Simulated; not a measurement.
## λ, α²F and ρ(T) of LaCuPt in the AlB2 type

Wanted: the electron–phonon coupling λ, α²F(ω) and the phonon-limited resistivity of LaCuPt in the AlB2 type, on meshes from cheap to dear.

Calculated with an electronic-structure code; DFT PBEsol, scalar-relativistic, plane waves, PAW; PAW set soft_1.

The structure was built from a prototype and need not be the compound's stable phase.

### 1. The starting structure

The structure is hexagonal, space group P-6m2 (No. 187). The conventional cell has a = 4.124 Å, b = 4.124 Å, c = 4.330 Å, α = 90.00°, β = 90.00°, γ = 120.00°. La has 6 Cu at 3.22 Å and 6 Pt at 3.22 Å nearest. Nearest to Cu lie 3 Pt at 2.38 Å and 6 La at 3.22 Å. Nearest to Pt lie 3 Cu at 2.38 Å and 6 La at 3.22 Å. Farther neighbours are not listed.

As a file:

```cif
data_structure
_symmetry_space_group_name_H-M 'P 1'
_symmetry_Int_Tables_number 1
_cell_length_a 4.1242
_cell_length_b 4.1242
_cell_length_c 4.3304
_cell_angle_alpha 90.000
_cell_angle_beta 90.000
_cell_angle_gamma 120.000
_cell_volume 63.79
loop_
_atom_site_label
_atom_site_type_symbol
_atom_site_fract_x
_atom_site_fract_y
_atom_site_fract_z
_atom_site_occupancy
La1 La 0.00000 0.00000 0.00000 1
Cu2 Cu 0.33333 0.66667 0.50000 1
Pt3 Pt 0.66667 0.33333 0.50000 1
```

### 2. Relaxing cell and atoms

Lattice constant and positions set the bands and the force constants, so the cell is relaxed first.

input.yaml reads:

```yaml
crystal:
  lattice:
    - [4.12424, 0.0, 0.0]
    - [-2.06212, 3.5717, 0.0]
    - [0.0, 0.0, 4.33045]
  atoms:
    - { symbol: La, position: [0.0, 0.0, 0.0] }
    - { symbol: Cu, position: [0.33333333, 0.66666667, 0.5] }
    - { symbol: Pt, position: [0.66666667, 0.33333333, 0.5] }
kpoints:
  mp_grid: { grid: [9, 9, 8] }
hamiltonian:
  xc: pbesol
  pseudopotentials: { kind: paw, paw: { folder: soft_1 }, xc_functional: pbe }
scf:
  occupations: { method: gaussian, width: 0.1 }
output:
  forces: true
  stress: true
  eigenvalues: true
relax:
  adjacent_minimum: "off"
  f_tol: 0.005
  max_steps: 80
  cell: { stress_tol: 0.05 }
```

The run is started by

```console
> dft run input.yaml --threads 4 --pin off --max-ram 12288MiB --backend cpu --events-out ev --progress --plain --runs-dir out
```

Numbers of over 12 decimals in the logs are rounded to 6 here.

The program printed:

```text
Engine: dft, x86_64-unknown-linux-gnu
Pseudopotentials: kind: paw
Pseudopotential: La, paw, valence charge 11, recommended cutoff 420 eV (normal), soft_1/La.paw
Pseudopotential: Cu, paw, valence charge 19, recommended cutoff 420 eV (normal), soft_1/Cu.paw
Pseudopotential: Pt, paw, valence charge 18, recommended cutoff 420 eV (normal), soft_1/Pt.paw
Functional definition: PBEsol
  exchange = pbesol_x
  correlation = pbesol_c
Crystal: 3 atoms, lattice volume = 63.790 Å³
Basis set: ecut = 420 eV, 1203 PW (Γ), exchange–correlation on 60×60×60 points (8 copies of the dense FFT grid, shifted against one another)
Bands: 29, of which v1, the nominal top of the filled ones, is band 24 counted from 1 (23 counted from 0)
Symmetry: 12 space group operations
Space group: P-6m2 (ITA 187), of the structure as read, at distance tolerance 4.0e-5 Å
k-points: 60 of 648 (time reversal used)
Non-local potential: La, projectors of the file, l = 0: 3, l = 1: 2, l = 2: 2, l = 3: 3
Non-local potential: Cu, projectors of the file, l = 0: 3, l = 1: 2, l = 2: 3, l = 3: 1
Non-local potential: Pt, projectors of the file, l = 0: 3, l = 1: 2, l = 2: 2, l = 3: 1
PAW form: soft (Blöchl's): semilocal exchange-correlation on the pseudo side does not see the compensation charge
PAW frozen core: La, regenerated for the run's functional, and the local potential with it (the file was generated under x = pbe(κ = 0.804, μ = 0.219515), c = pbe(β = 0.066725))
PAW frozen core: Cu, regenerated for the run's functional, and the local potential with it (the file was generated under x = pbe(κ = 0.804, μ = 0.219515), c = pbe(β = 0.066725))
PAW frozen core: Pt, regenerated for the run's functional, and the local potential with it (the file was generated under x = pbe(κ = 0.804, μ = 0.219515), c = pbe(β = 0.066725))
PAW one-centre angular grid: La, 590 points (default); XC on 64 Gauss nodes
PAW one-centre angular grid: Cu, 590 points (default); XC on 64 Gauss nodes
PAW one-centre angular grid: Pt, 590 points (default); XC on 64 Gauss nodes
Initial density: superposition of atomic densities (chi_scale 0.1, normalization cell, long waves kept (reshape's long-wave potential 0.00 eV rms))
Initial wavefunctions: pseudopotential atomic-orbital guess
Functional: x = pbesol(κ = 0.804, μ = 0.123457), c = pbesol(β = 0.046)
SCF iter   1: F=—  HF=-25150.174579 eV  |F-HF|=—  |Δ(HF+E_count)|=         —  Δρ=7.22e-1  dr2=4.35e2  ethr=3.10e-3  ⟨swp⟩=3.4  Hψ=5602  notcnv=0
preconditioner: auto → Kerker (q_TF=auto, 2.602 Å⁻¹)  [metal: Δε(μ)=0.002 eV  Ē_g=5.286 eV  σ=0.100 eV  W_gap=0.01  n_scr=20 (ndim 8)  ℏωp=25.5 eV  f_vac=0.000  D(μ)=32.93/eV (n_scr^D=984)]
SCF iter   2: F=—  HF=-25138.649896 eV  |F-HF|=—  |Δ(HF+E_count)|=    1.15e1  Δρ=1.99e-1  dr2=3.24e1  ethr=3.10e-3  ⟨swp⟩=5.1  Hψ=11760  notcnv=0
automatic band count: the SCF goes on with 34 bands, as 29 were too few: the levels above may hold too much charge
SCF iter   3: F=—  HF=-25138.140752 eV  |F-HF|=—  |Δ(HF+E_count)|=   5.09e-1  Δρ=9.33e-2  dr2=7.51e0  ethr=3.10e-3  ⟨swp⟩=2.0  Hψ=2872  notcnv=0
SCF iter   4: F=—  HF=-25137.796554 eV  |F-HF|=—  |Δ(HF+E_count)|=   3.44e-1  Δρ=5.97e-2  dr2=2.96e0  ethr=3.10e-3  ⟨swp⟩=2.3  Hψ=3536  notcnv=0
SCF iter   5: F=—  HF=-25137.631186 eV  |F-HF|=—  |Δ(HF+E_count)|=   1.65e-1  Δρ=3.50e-2  dr2=1.08e0  ethr=3.10e-3  ⟨swp⟩=2.0  Hψ=2969  notcnv=0  defer=62
SCF iter   6: F=—  HF=-25137.441591 eV  |F-HF|=—  |Δ(HF+E_count)|=   1.90e-1  Δρ=2.00e-2  dr2=2.41e-1  ethr=2.26e-3  ⟨swp⟩=2.9  Hψ=3064  notcnv=0  defer=68
SCF iter   7: F=—  HF=-25137.420935 eV  |F-HF|=—  |Δ(HF+E_count)|=   2.07e-2  Δρ=1.06e-2  dr2=9.80e-2  ethr=5.01e-4  ⟨swp⟩=2.5  Hψ=2586  notcnv=0  defer=79
SCF iter   8: F=—  HF=-25137.409029 eV  |F-HF|=—  |Δ(HF+E_count)|=   1.19e-2  Δρ=9.15e-3  dr2=6.45e-2  ethr=2.04e-4  ⟨swp⟩=2.3  Hψ=2600  notcnv=0  defer=83
SCF iter   9: F=—  HF=-25137.396010 eV  |F-HF|=—  |Δ(HF+E_count)|=   1.30e-2  Δρ=4.25e-3  dr2=1.44e-2  ethr=1.34e-4  ⟨swp⟩=2.5  Hψ=2703  notcnv=0  defer=89
SCF iter  10: F=—  HF=-25137.392084 eV  |F-HF|=—  |Δ(HF+E_count)|=   3.93e-3  Δρ=6.75e-4  dr2=3.56e-4  ethr=2.99e-5  ⟨swp⟩=2.3  Hψ=3526  notcnv=0  defer=96
SCF iter  11: F=—  HF=-25137.391999 eV  |F-HF|=—  |Δ(HF+E_count)|=   8.52e-5  Δρ=3.22e-4  dr2=8.28e-5  ethr=7.41e-7  ⟨swp⟩=2.0  Hψ=3467  notcnv=0  defer=96
SCF iter  12: F=—  HF=-25137.391987 eV  |F-HF|=—  |Δ(HF+E_count)|=   1.17e-5  Δρ=5.08e-5  dr2=2.23e-6  ethr=1.72e-7  ⟨swp⟩=2.0  Hψ=2831  notcnv=0  defer=96
SCF iter  13: F=—  HF=-25137.391986 eV  |F-HF|=—  |Δ(HF+E_count)|=   7.00e-7  Δρ=1.14e-5  dr2=1.15e-7  ethr=4.65e-9  ⟨swp⟩=2.0  Hψ=2923  notcnv=0  defer=95
SCF iter  14: F=-25137.391986 eV  HF=-25137.391986 eV  |F-HF|=1.27e-9  |Δ(HF+E_count)|=   3.77e-8  Δρ=1.31e-6  dr2=1.75e-9  ethr=2.08e-10  ⟨swp⟩=9.9  Hψ=9046  notcnv=0
SCF 1 converged in 14 iterations: F = -25137.391986 eV  dr2 = 1.75e-9
  greatest PAW one-centre occupation: 1.000 electrons in one spin orbital (limit 2), on the Pt atom at site 2 (counted from 0), in its partial waves of l = 0
relax step   1: F+E_penalty+E_count = -25137.39198633 eV  Δ(F+E_penalty+E_count) = +0.000e0 eV  max|allowed force component| = 9.869e-17 eV/Å  Δτ_max = 0.0000 Å  P = +2.124 GPa  Ω = 63.790 Å³  (14 SCF iters, dr2 threshold 1.00e-7 eV, accepted)
Crystal: 3 atoms, lattice volume = 63.300 Å³
Basis set: ecut = 420 eV, 1207 PW (Γ), exchange–correlation on 60×60×60 points (8 copies of the dense FFT grid, shifted against one another)
Bands: 34, of which v1, the nominal top of the filled ones, is band 24 counted from 1 (23 counted from 0)
Initial density: handed on by an earlier stage of this run
Initial wavefunctions: those handed on with the density
iter 1 solved again at ethr=2.79e-5 eV; its pass at ethr=3.10e-3 eV (dr2=1.34e-2 eV) is discarded
SCF iter   1: F=—  HF=-25137.574522 eV  |F-HF|=—  |Δ(HF+E_count)|=         —  Δρ=4.60e-3  dr2=1.27e-2  ethr=2.79e-5  ⟨swp⟩=2.0  Hψ=12329  notcnv=0
preconditioner: auto → Kerker (q_TF=auto, 2.605 Å⁻¹)  [metal: Δε(μ)=0.025 eV  Ē_g=7.717 eV  σ=0.100 eV  W_gap=0.14  n_scr=20 (ndim 8)  ℏωp=25.6 eV  f_vac=0.000  D(μ)=1.72/eV (n_scr^D=8)]
SCF iter   2: F=—  HF=-25137.572433 eV  |F-HF|=—  |Δ(HF+E_count)|=   2.09e-3  Δρ=2.35e-3  dr2=4.12e-3  ethr=2.66e-5  ⟨swp⟩=1.0  Hψ=2040  notcnv=0
SCF iter   3: F=—  HF=-25137.571419 eV  |F-HF|=—  |Δ(HF+E_count)|=   1.01e-3  Δρ=1.47e-3  dr2=1.03e-3  ethr=8.58e-6  ⟨swp⟩=2.0  Hψ=2778  notcnv=0
SCF iter   4: F=—  HF=-25137.571186 eV  |F-HF|=—  |Δ(HF+E_count)|=   2.33e-4  Δρ=3.19e-4  dr2=7.23e-5  ethr=2.15e-6  ⟨swp⟩=2.0  Hψ=2707  notcnv=0
[...]
preconditioner: auto → Kerker (q_TF=auto, 2.611 Å⁻¹)  [metal: Δε(μ)=0.014 eV  Ē_g=7.745 eV  σ=0.100 eV  W_gap=0.08  n_scr=20 (ndim 8)  ℏωp=25.7 eV  f_vac=0.000  D(μ)=2.18/eV (n_scr^D=20)]
SCF iter   2: F=—  HF=-25137.652274 eV  |F-HF|=—  |Δ(HF+E_count)|=   3.12e-3  Δρ=2.82e-3  dr2=6.65e-3  ethr=3.50e-5  ⟨swp⟩=1.1  Hψ=2043  notcnv=0
SCF iter   3: F=—  HF=-25137.650597 eV  |F-HF|=—  |Δ(HF+E_count)|=   1.68e-3  Δρ=5.97e-4  dr2=2.59e-4  ethr=1.39e-5  ⟨swp⟩=2.0  Hψ=2763  notcnv=0
SCF iter   4: F=—  HF=-25137.650593 eV  |F-HF|=—  |Δ(HF+E_count)|=   3.44e-6  Δρ=5.04e-4  dr2=1.61e-4  ethr=5.40e-7  ⟨swp⟩=2.0  Hψ=3240  notcnv=0
SCF iter   5: F=—  HF=-25137.650562 eV  |F-HF|=—  |Δ(HF+E_count)|=   3.12e-5  Δρ=1.77e-4  dr2=3.08e-5  ethr=3.36e-7  ⟨swp⟩=2.0  Hψ=2502  notcnv=0
SCF iter   6: F=—  HF=-25137.650556 eV  |F-HF|=—  |Δ(HF+E_count)|=   6.24e-6  Δρ=5.82e-5  dr2=2.07e-6  ethr=6.42e-8  ⟨swp⟩=2.0  Hψ=3114  notcnv=0
SCF iter   7: F=-25137.650555 eV  HF=-25137.650555 eV  |F-HF|=1.78e-8  |Δ(HF+E_count)|=   5.78e-7  Δρ=1.09e-5  dr2=9.13e-8  ethr=6.25e-10  ⟨swp⟩=5.5  Hψ=10812  notcnv=0
SCF 3 converged in 7 iterations: F = -25137.650555 eV  dr2 = 9.13e-8
relax step   3: F+E_penalty+E_count = -25137.65055543 eV  Δ(F+E_penalty+E_count) = -7.938e-2 eV  max|allowed force component| = 6.168e-17 eV/Å  Δτ_max = 0.0000 Å  P = +0.729 GPa  Ω = 62.448 Å³  energy of the carried Pulay correction = +1.010e-4 eV  (7 SCF iters, dr2 threshold 3.00e-7 eV, accepted)
[...]
relax step   4: F+E_penalty+E_count = -25137.65993839 eV  Δ(F+E_penalty+E_count) = -9.383e-3 eV  max|allowed force component| = 1.895e-16 eV/Å  Δτ_max = 0.0000 Å  P = -0.250 GPa  Ω = 62.558 Å³  energy of the carried Pulay correction = +1.285e-5 eV  (7 SCF iters, dr2 threshold 3.00e-7 eV, accepted)
[...]
relax step   5: F+E_penalty+E_count = -25137.66011219 eV  Δ(F+E_penalty+E_count) = -1.738e-4 eV  max|allowed force component| = 1.357e-16 eV/Å  Δτ_max = 0.0000 Å  P = +0.169 GPa  Ω = 62.328 Å³  energy of the carried Pulay correction = +7.733e-5 eV  (6 SCF iters, dr2 threshold 2.77e-7 eV, accepted)
[...]
relax step   6: F+E_penalty+E_count = -25137.66014804 eV  Δ(F+E_penalty+E_count) = -3.585e-5 eV  max|allowed force component| = 1.172e-16 eV/Å  Δτ_max = 0.0000 Å  P = +0.005 GPa  Ω = 62.438 Å³  energy of the carried Pulay correction = +4.934e-5 eV  (6 SCF iters, dr2 threshold 8.54e-8 eV, accepted)
Basis set: ecut = 420 eV, 1207 PW (Γ), exchange–correlation on 60×60×54 points (8 copies of the dense FFT grid, shifted against one another)
Initial wavefunctions: pseudopotential atomic-orbital guess (no wavefunctions were taken with the density)
iter 1 solved again at ethr=1.03e-7 eV; its pass at ethr=3.10e-3 eV (dr2=4.94e-5 eV) is discarded
SCF iter   1: F=—  HF=-25137.658569 eV  |F-HF|=—  |Δ(HF+E_count)|=         —  Δρ=1.66e-3  dr2=4.05e-5  ethr=1.03e-7  ⟨swp⟩=3.0  Hψ=12296  notcnv=0
preconditioner: auto → Kerker (q_TF=auto, 2.611 Å⁻¹)  [metal: Δε(μ)=0.031 eV  Ē_g=7.776 eV  σ=0.100 eV  W_gap=0.17  n_scr=20 (ndim 8)  ℏωp=25.7 eV  f_vac=0.000  D(μ)=2.17/eV (n_scr^D=20)]
SCF iter   2: F=—  HF=-25137.659924 eV  |F-HF|=—  |Δ(HF+E_count)|=   1.36e-3  Δρ=8.51e-4  dr2=1.51e-5  ethr=8.44e-8  ⟨swp⟩=2.0  Hψ=2700  notcnv=0
SCF iter   3: F=—  HF=-25137.660308 eV  |F-HF|=—  |Δ(HF+E_count)|=   3.83e-4  Δρ=1.19e-4  dr2=3.09e-6  ethr=3.15e-8  ⟨swp⟩=2.0  Hψ=2673  notcnv=0
SCF iter   4: F=—  HF=-25137.660312 eV  |F-HF|=—  |Δ(HF+E_count)|=   4.08e-6  Δρ=1.48e-5  dr2=5.22e-8  ethr=6.43e-9  ⟨swp⟩=2.0  Hψ=3459  notcnv=0
SCF iter   5: F=—  HF=-25137.660312 eV  |F-HF|=—  |Δ(HF+E_count)|=   8.81e-8  Δρ=8.80e-6  dr2=1.17e-8  ethr=1.09e-10  ⟨swp⟩=2.0  Hψ=2716  notcnv=0
SCF iter   6: F=—  HF=-25137.660312 eV  |F-HF|=—  |Δ(HF+E_count)|=   3.27e-8  Δρ=4.75e-6  dr2=3.83e-9  ethr=2.44e-11  ⟨swp⟩=2.0  Hψ=2884  notcnv=0
SCF iter   7: F=—  HF=-25137.660312 eV  |F-HF|=—  |Δ(HF+E_count)|=   9.15e-9  Δρ=6.22e-7  dr2=3.06e-10  ethr=7.98e-12  ⟨swp⟩=2.0  Hψ=2596  notcnv=0
SCF iter   8: F=—  HF=-25137.660312 eV  |F-HF|=—  |Δ(HF+E_count)|=  1.46e-10  Δρ=2.66e-7  dr2=8.42e-11  ethr=1.00e-12  ⟨swp⟩=2.0  Hψ=2645  notcnv=0
SCF iter   9: F=-25137.660312 eV  HF=-25137.660312 eV  |F-HF|=7.28e-12  |Δ(HF+E_count)|=  1.46e-11  Δρ=8.55e-8  dr2=6.80e-12  ethr=1.00e-12  ⟨swp⟩=5.0  Hψ=7579  notcnv=0
SCF 7 converged in 9 iterations: F = -25137.660312 eV  dr2 = 6.80e-12
relax step   7: F+E_penalty+E_count = -25137.66031172 eV  Δ(F+E_penalty+E_count) = -1.637e-4 eV  max|allowed force component| = 8.018e-17 eV/Å  Δτ_max = 0.0000 Å  P = +0.006 GPa  Ω = 62.438 Å³  stress off target by 9.69e-3 GPa  SCF on the basis re-selected at this cell (its energy is not comparable with the rows above)  (9 SCF iters)
basis re-selected at this cell: Δ(F+E_penalty+E_count) = -1.637e-4 eV, ΔP = +0.001 GPa vs the last step (what re-selecting the basis moved, of the pressure what is left beyond the Pulay correction that the steps carried, after the strain that the cell walked since its last selection, with what the two solves' SCF thresholds leave and, on support functions, any second-order correction that the steps lacked; it is no measure of the basis error at this ecutwfc). The dense FFT grid was sized anew with the basis: this SCF ran on 30×30×27 points, the steps before it on 30×30×30, so part of this shift can come from that change (see relax.cell in the input reference). [rest of the remark cut]
SCF converged after 9 iterations
Free energy (F): -25137.660312 eV
Harris-Foulkes:  -25137.660312 eV  (|F-HF|=7.28e-12)
Internal energy: -25137.649468 eV  (E = F + TS)
E sigma→0 (E₀):  -25137.654890 eV
Entropy (-TS):   -0.010843 eV (-3.614 meV/atom)
Fermi energy:    15.102813 eV
--- Per-component energies (eV) ---
  E_band       = -666.870859
  E_kinetic    = 1049.708311
  E_local      = -8189.844600  (includes V_loc(G=0)·N_el)
  E_nonlocal   = 1190.688481
  E_hartree    = 3466.137589
  E_xc         = -442.228777
  E_vxc        = -505.446304  (∫ρ·V_xc dr)
  E_paw        = -16458.254901  (= ΣΔE_a)
  E_vpaw       = -1144.254206  (= ΣTr[D̂ρ^β])
  E_aug_tail   = 0.002088  (compensation charges beyond the density's cutoff)
  E_ewald      = -5754.519930
  E_core_change = 0.662270  (= ΣΔE_core)
  E_smearing   = -0.010843  (= −TS)
  E_closure    = -0.000000  (closes the sum)
  Σ components = -25137.660312   (vs F -25137.660312, Δ=0.00e0)
--- Forces (eV/Å), atoms counted from 1 ---
  atom   1  La     0.00000000     0.00000000     0.00000000
  atom   2  Cu    -0.00000000    -0.00000000     0.00000000
  atom   3  Pt     0.00000000    -0.00000000     0.00000000
  max |Σ_I F_I| component: 1.57e-16 eV/Å
--- Stress (GPa, compression-positive) ---
        0.009695      -0.000000       0.000000
       -0.000000       0.009695       0.000000
        0.000000       0.000000      -0.002454
  P = ⅓ Tr σ = 0.0056 GPa (0.056 kbar)
--- Band table (eV; the first three rows and the last of 60) ---
  k-point 0: bands = [... 20 lower, 12.4054, 12.6997, 12.6997, 15.6457, 15.6457, 16.0695, 17.0464, 17.3034, ... 6 higher]
  k-point 1: bands = [... 20 lower, 12.4879, 12.7804, 12.7804, 15.8390, 15.8390, 16.1288, 16.8804, 17.2914, ... 6 higher]
  k-point 2: bands = [... 20 lower, 12.7091, 12.8920, 12.8920, 15.5424, 16.3136, 16.3136, 16.8385, 17.2192, ... 6 higher]
  k-point 59: bands = [... 20 lower, 12.9265, 13.1208, 13.1730, 14.0164, 15.3813, 15.5137, 16.9568, 17.1920, ... 6 higher]
--- Relaxed structure (6 steps of the walk, 6 accepted, 1 SCFs on fresh bases) ---
  F+E_penalty+E_count = -25137.66031172 eV   max|allowed force component| = 8.018e-17 eV/Å   (the final SCF, on the basis selected at the relaxed cell)
  cell:  # Å, volume = 62.4378 Å³
    - [4.340824, 2.404544456526698e-17, 0]
    - [-2.170412, 3.759264, 0]
    - [0, 0, 3.826241]
  atoms:
    - { symbol: La, position: [0, 0, 0] }
    - { symbol: Cu, position: [0.333333, 0.666667, 0.500000] }
    - { symbol: Pt, position: [0.666667, 0.333333, 0.500000] }
```

The job ended after 21 s (4 threads of AMD EPYC 7B13 (Zen 3), shared host; peak memory 0.62 GiB; 77 s of CPU time).

The steps of the relaxation:

| step | energy less that of the first step (eV) | largest force component (eV/Å) | pressure (GPa) | volume (Å³) |
| --- | --- | --- | --- | --- |
| 1 | 0.0000 | 0.0000 | 2.12 | 63.79 |
| 2 | -0.1792 | 0.0000 | 1.07 | 63.30 |
| 3 | -0.2586 | 0.0000 | 0.73 | 62.45 |
| 4 | -0.2680 | 0.0000 | -0.25 | 62.56 |
| 5 | -0.2681 | 0.0000 | 0.17 | 62.33 |
| 6 | -0.2682 | 0.0000 | 0.01 | 62.44 |
| 7* | -0.2683 | 0.0000 | 0.01 | 62.44 |

Relaxation steps marked * repeat the geometry before them on a plane-wave basis chosen anew for their cell, so energy and pressure can jump there.

Forces are held to the 12 operations that the run works with; a distortion that breaks them can't arise in this run.

| conventional cell, symmetrised | before | after | change |
| --- | --- | --- | --- |
| a (Å) | 4.124 | 4.341 | +5.3 % |
| b (Å) | 4.124 | 4.341 | +5.3 % |
| c (Å) | 4.330 | 3.826 | -11.6 % |
| volume (Å³/atom) | 21.26 | 20.81 | -2.1 % |

Final coordinates:

```
La Cu Pt
1.0
     4.34082    0.00000    0.00000
    -2.17041    3.75926    0.00000
     0.00000    0.00000    3.82624
La Cu Pt
1 1 1
Direct
  0.00000 0.00000 0.00000
  0.33333 0.66667 0.50000
  0.66667 0.33333 0.50000
```

This step gave:

* pressure: 0.005645 GPa
* volume per atom: 20.81 Å³/atom
* metallic on mesh: yes
* gap on the k-mesh: 0 eV

The largest force is now zero by symmetry and the largest stress component 0.0097 GPa.

### 3. Relaxing tightly for phonons

No force is left; the cell is relaxed once more with another smearing and tight thresholds.

input.yaml, the sections that differ from step 2:

```yaml
crystal:
  lattice:
    - [4.3408240668, 0.0, 0.0]
    - [-2.1704120334, 3.7592639152, 0.0]
    - [0.0, 0.0, 3.8262407323]
  atoms:
    - { symbol: La, position: [0.0, 0.0, 0.0] }
    - { symbol: Cu, position: [0.3333333333, 0.6666666667, 0.5] }
    - { symbol: Pt, position: [0.6666666667, 0.3333333333, 0.5] }
scf:
  occupations: { method: methfessel_paxton, width: 0.2 }
relax:
  adjacent_minimum: "off"
  f_tol: 0.001
  max_steps: 60
  cell: { stress_tol: 0.01 }
# kpoints, hamiltonian, output: as in step 2
```

The program printed:

```text
[the first part of the log is left out]
  E_paw        = -16458.271429  (= ΣΔE_a)
  E_vpaw       = -1144.283678  (= ΣTr[D̂ρ^β])
  E_aug_tail   = 0.002089  (compensation charges beyond the density's cutoff)
  E_ewald      = -5754.666884
  E_core_change = 0.662270  (= ΣΔE_core)
  E_smearing   = -0.004355  (= −TS)
  E_closure    = -0.000000  (closes the sum)
  Σ components = -25137.656163   (vs F -25137.656163, Δ=0.00e0)
[...]
--- Stress (GPa, compression-positive) ---
        0.001758      -0.000000       0.000000
       -0.000000       0.001758       0.000000
        0.000000       0.000000      -0.008959
  P = ⅓ Tr σ = -0.0018 GPa (-0.018 kbar)
--- Band table (eV; the first three rows and the last of 60) ---
[...]
--- Relaxed structure (2 steps of the walk, 2 accepted, 1 SCFs on fresh bases) ---
[...]
cell:  # Å, volume = 62.4440 Å³
    - [4.341577, 0.0, 0.0]
    - [-2.170788, 3.759916, 0.0]
    - [0.0, 0.0, 3.825296]
  atoms:
    - { symbol: La, position: [0, 0, 0.0] }
    - { symbol: Cu, position: [0.333333, 0.666667, 0.5] }
    - { symbol: Pt, position: [0.666667, 0.333333, 0.5] }
```

It took 9.2 s on 4 threads; peak memory 0.61 GiB.

Little changed from the start: no atom moved by 0.005 Å and no cell edge by 0.1 %.

Numbers from this step:

* pressure: -0.001814 GPa

The largest force is now zero by symmetry and the largest stress component 0.0090 GPa, small enough for phonons.

(Continued in part 2 of 3.)

[Logs are printed without paths, hosts, clocks, repeated set-up lines and the standing remarks that a program may print on its own settings, such as how far it seeks lower states.]

[Hosts, paths, dates, database ids (printed as entryN), source tags and the programs' standing remarks are cut or masked in the printed files.]
